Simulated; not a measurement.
# Relaxation energies, trap level and residence time of an excess electron in a 90-atom model of amorphous 37HfO₂–63TiO₂

Amorphous hafnia–titania is of interest as a dielectric of high permittivity. An electron caught in such a film shifts the voltage at which a device switches, and it may later escape by heat or light. We ask what the network gains by relaxing around the electron, how far the trap level moves, whether two eigenvalues suffice to find that level, and how long the electron stays.

## Four energies and two structures

Let E₀ be the energy of the neutral cell and E_q that of the cell with one extra electron. R₀ is the relaxed structure of the neutral cell, R_q that of the charged cell. The relaxation energies are

λ_q = E_q(R₀) − E_q(R_q)

λ₀ = E₀(R_q) − E₀(R₀)

The first is gained when the atoms relax around the electron. The second is the strain left in the network if the electron is then removed at fixed atoms.

Along the line joining the structures, a distance d apart, harmonic energies with force constants K_q and K₀ give

λ_q = ½K_q d², λ₀ = ½K₀ d²

Equal parabolas therefore make the two energies equal.

The vertical level is the energy to add the electron at fixed atoms:

V(R) = E_q(R) − E₀(R)

Subtracting its values on the two structures gives an identity, with no harmonic assumption:

V(R₀) − V(R_q) = λ_q + λ₀

## The vertical level from eigenvalues

Write the Kohn–Sham energy with occupations fᵢ, where t is the kinetic operator and F holds all terms that depend on the density n alone:

E = Σᵢ fᵢ⟨ψᵢ|t|ψᵢ⟩ + F[n], n = Σᵢ fᵢ|ψᵢ|²

With h = t + δF/δn and hψᵢ = εᵢψᵢ, differentiation gives

∂E/∂fᵢ = ⟨ψᵢ|h|ψᵢ⟩ + Σⱼ fⱼ(⟨∂ψⱼ/∂fᵢ|h|ψⱼ⟩ + ⟨ψⱼ|h|∂ψⱼ/∂fᵢ⟩)

∂E/∂fᵢ = εᵢ + Σⱼ fⱼεⱼ ∂⟨ψⱼ|ψⱼ⟩/∂fᵢ = εᵢ

The last sum vanishes because the orbitals stay normalised. This is Janak's theorem. Integrated over the filling of one state, it gives

V = ∫₀¹ ε(f) df

Now assume that ε is linear, ε(f) = ε(0) + Uf. Then

V = ε(0) + U/2 = [ε(0) + ε(1)]/2

The slope U = ε(1) − ε(0) is the curvature of E with occupation. It contains the self-interaction of the state and its interaction with periodic images and the neutralising background. A quadratic term bf² in ε would make the midpoint differ from the integral by b/2 − b/3 = b/6.

## Thermal release

For a classical coordinate of mass M in a well of force constant K, the escape rate over a barrier E_b is the outward flux at the barrier divided by the population of the well:

Γ = e^(−E_b/k_BT) ∫₀^∞ v e^(−Mv²/2k_BT) dv / [∫ e^(−Mv²/2k_BT) dv · ∫ e^(−KQ²/2k_BT) dQ]

The integrals are k_BT/M, √(2πk_BT/M) and √(2πk_BT/K), so that

Γ = ν e^(−E_b/k_BT), ν = (1/2π)√(K/M)

The mean stay is ∫₀^∞ tΓe^(−Γt) dt = 1/Γ. Returning the electron to the frontier level of the unrelaxed network costs about λ_q. Setting E_b = λ_q gives

τ = ν⁻¹ e^(λ_q/k_BT)

## The worked example

The total energies share one zero, and the eigenvalues are measured from the mean electrostatic potential. The absolute value of V is therefore not an electron affinity.

| quantity | symbol | value | unit | origin |
| --- | --- | --- | --- | --- |
| energy of the neutral cell on its own structure R₀, less −254927 eV | E_0(R_0) | −0.045409 | eV | computed [1] |
| energy of the charged cell on R₀ (first step of its relaxation), same zero | E_q(R_0) | 10.8262 | eV | computed [1] |
| energy of the charged cell on its relaxed structure R_q | E_q(R_q) | 10.6291 | eV | computed [1] |
| energy of the neutral cell on R_q | E_0(R_q) | 0.34441 | eV | computed [1] |
| lowest empty level of the neutral cell on R₀, on the runs' scale (zero at the mean electrostatic potential) | ε_0(R_0) | 10.792 | eV | computed [1] |
| lowest empty level of the neutral cell on R_q | ε_0(R_q) | 10.040 | eV | computed [1] |
| the same level in the charged cell on R_q (now filled in one spin) | ε_q(R_q) | 10.522 | eV | computed [1] |
| distance from the highest filled to the lowest empty level of the neutral cell on R₀, zone centre (either may be an isolated state) | E_g | 2.63 | eV | computed [1] |
| temperature | T | 400 | K | chosen condition |
| attempt frequency | ν | 1.00×10¹³ | 1/s | assumed, of the order of a lattice vibration |
| unscreened image energy of a unit point charge in this cell, αe²/(8πε₀V^(1/3)) | u | 1.94 | eV | from the cell, by an Ewald sum |

[1] Computed: unnamed code, Kohn-Sham DFT, RPBE, PAW, plane waves.

Constants: k_B = 8.6173×10⁻⁵ eV/K.

The spin moments show where the relaxed electron sits.

Atoms with the largest spin moments in the charged, relaxed cell (moments in spheres about the atoms) (computed: unnamed code, Kohn-Sham DFT, RPBE, PAW, plane waves):

| atom | moment (μB) | share of the summed magnitudes |
| --- | --- | --- |
| Ti | 0.24 | 0.34 |
| Ti | 0.24 | 0.34 |
| Ti | 0.054 | 0.076 |

Two titanium atoms carry about two thirds of the summed moments, in equal parts.

The relaxation energies are

λ_q = 10.8262 eV − 10.6291 eV = 0.197 eV

λ₀ = 0.34441 eV − (−0.045409 eV) = 0.390 eV

The vertical levels are

V(R₀) = 10.8262 eV − (−0.045409 eV) = 10.872 eV

V(R_q) = 10.6291 eV − 0.34441 eV = 10.285 eV

The level falls by 10.872 − 10.285 = 0.587 eV, which is also λ_q + λ₀ = 0.197 + 0.390 = 0.587 eV, as the identity requires.

The empty eigenvalue of the neutral cell moves further:

Δε = 10.792 eV − 10.040 eV = 0.752 eV

For the midpoint and the curvature on R_q we find

V_SJ = (10.040 eV + 10.522 eV)/2 = 10.281 eV

U = 10.522 eV − 10.040 eV = 0.482 eV

The vertical level lies above the empty eigenvalue by half the curvature, if ε is linear. This distance is

on R₀: δ(R₀) = 10.872 eV − 10.792 eV = 0.080 eV

on R_q: 10.285 eV − 10.040 eV = 0.245 eV

Its growth accounts for the extra 0.752 − 0.587 = 0.165 eV in the move of the eigenvalue.

At 400 K the residence time is

τ = exp[0.197 eV/(8.6173×10⁻⁵ eV/K × 400 K)]/(1.00×10¹³ s⁻¹) = 3.0×10⁻¹¹ s

| step | symbol | value | unit |
| --- | --- | --- | --- |
| relaxation energy of the charged cell | λ_q | 0.197 | eV |
| strain energy of the neutral network on R_q | λ_0 | 0.390 | eV |
| vertical level on R₀ from total energies | V(R_0) | 10.872 | eV |
| vertical level on R_q from total energies | V(R_q) | 10.285 | eV |
| move of the neutral cell's eigenvalue into the gap | Δε | 0.752 | eV |
| sum of the relaxation energies | λ_q+λ_0 | 0.587 | eV |
| Slater–Janak estimate of the vertical level on R_q | V_SJ | 10.281 | eV |
| curvature, the eigenvalue when filled less when empty | U | 0.482 | eV |
| eigenvalue on R₀ against the vertical level there | δ(R_0) | 0.080 | eV |
| residence time | τ | 3.0×10⁻¹¹ | s |

| quantity | this estimate | held against | unit | estimate less reference |
| --- | --- | --- | --- | --- |
| vertical level on R_q: midpoint of two eigenvalues against the difference of total energies | 10.281 | 10.285 (a) | eV | −0.0040 |
| the neutral cell's eigenvalue alone against the same difference | 10.040 | 10.285 (a) | eV | −0.25 |
| relaxation energy of the charged cell against the strain energy of the neutral one (equal for equal parabolas) | 0.197 | 0.390 (a) | eV | −0.193 (−49 %) |

(a) Full calculation, as in [1].

## What the comparison shows

The midpoint does give the vertical energy of the trapped state: it lies 0.004 eV below the difference of total energies. If a quadratic term caused the whole miss, b would be about −0.02 eV, small beside U. The neutral eigenvalue alone is about 0.25 eV too low because it omits U/2. Both sides of the test come from the same RPBE runs and contain the same image term, so it confirms linearity in the occupation and does not test the functional.

The relaxation energies are far from equal. Either the charged network is much softer, or the electron on R₀ occupies a more extended state, lower in energy than the trapped state would be there. The four total energies cannot decide, but the eigenvalues favour the second reading. The distance from eigenvalue to vertical level is about three times smaller on R₀, as expected for a less localised state. The full calculation bears this out: with the atoms held at R₀, the spin moments are spread unevenly over many titanium atoms, and the largest is only about 0.1 μB. The state is thus partly localised before the atoms move, but much less so than afterwards. How much of the inequality this explains is not shown.

## Errors of the small cell and the functional

No finite-size correction has been applied. The neutral cell on R_q keeps the ionic polarisation left by the electron, so λ₀ lacks u(1/ε_∞ − 1/ε_s), where ε_∞ and ε_s are the electronic and static dielectric constants. These were not computed for this model. With rough values of 5 and 30, the missing term is about 0.3 eV, nearly as large as λ₀ itself.

For λ_q the correction depends on the state on R₀. A localised charge there would require the same addition; a charge spread over the cell would require a subtraction of u/ε_s, roughly 0.06 eV. In the first case the difference between λ₀ and λ_q is unchanged, and in the second it widens. The computed state on R₀ lies between these limits. Image terms therefore do not explain the inequality.

RPBE, a semilocal functional, spreads excess carriers too widely and understates both relaxation energies. The even sharing between two titanium atoms may be partly due to this; that is a conjecture. The computed gap of 2.63 eV is also too small. Another sample of the glass would contain other traps, so none of these energies is an average for the material.

## Use in an experiment or a design

Light lifts the trapped electron before the atoms can move. If it reaches the frontier level of unrelaxed network elsewhere, the cost is V(R₀) − V(R_q), here 0.587 eV, whereas thermal release costs about 0.197 eV. An optical search would begin in the infrared and extend upwards by at least several tenths of an electronvolt, since the cell and the functional both make the optical value too low.

The residence time is far more sensitive to an error in the energy. At 400 K, each 0.08 eV in the barrier changes it by a factor of ten. An addition of 0.3 eV would lengthen it by nearly four decades; the subtraction for a spread initial state would shorten it several times. The true barrier may also exceed λ_q, and the frontier level of a small cell is not a mobility edge. The computed 30 ps is thus a rough lower scale, unsuitable as a retention time. A stay of one second would need a barrier of about 1 eV, some 0.8 eV above the computed λ_q. This trap is therefore a doubtful candidate for long storage, but a corrected barrier is needed before a device is designed around its release time.

Measured cost of this study's runs, whether or not they are used above (Hf11Ti19O60, 90 atoms, k-mesh 1×1×1, cutoff 420 eV), all on 4 threads of AMD EPYC 9R14 (Zen 4), shared host:

| run | level | charge | runs | wall time |
| --- | --- | --- | --- | --- |
| relaxation of atoms | RPBE | 0 | 1 | 3.6 min |
| SCF and DOS | RPBE | 0 | 2 | 20 s each |
| SCF and DOS | RPBE, spin-polarised | -1 | 2 | 56 to 66 s each |
| relaxation of atoms | RPBE, spin-polarised | -1 | 1 | 4.1 min |
| relaxation of atoms | RPBE, spin-polarised | +1 | 1 | 3.6 min |
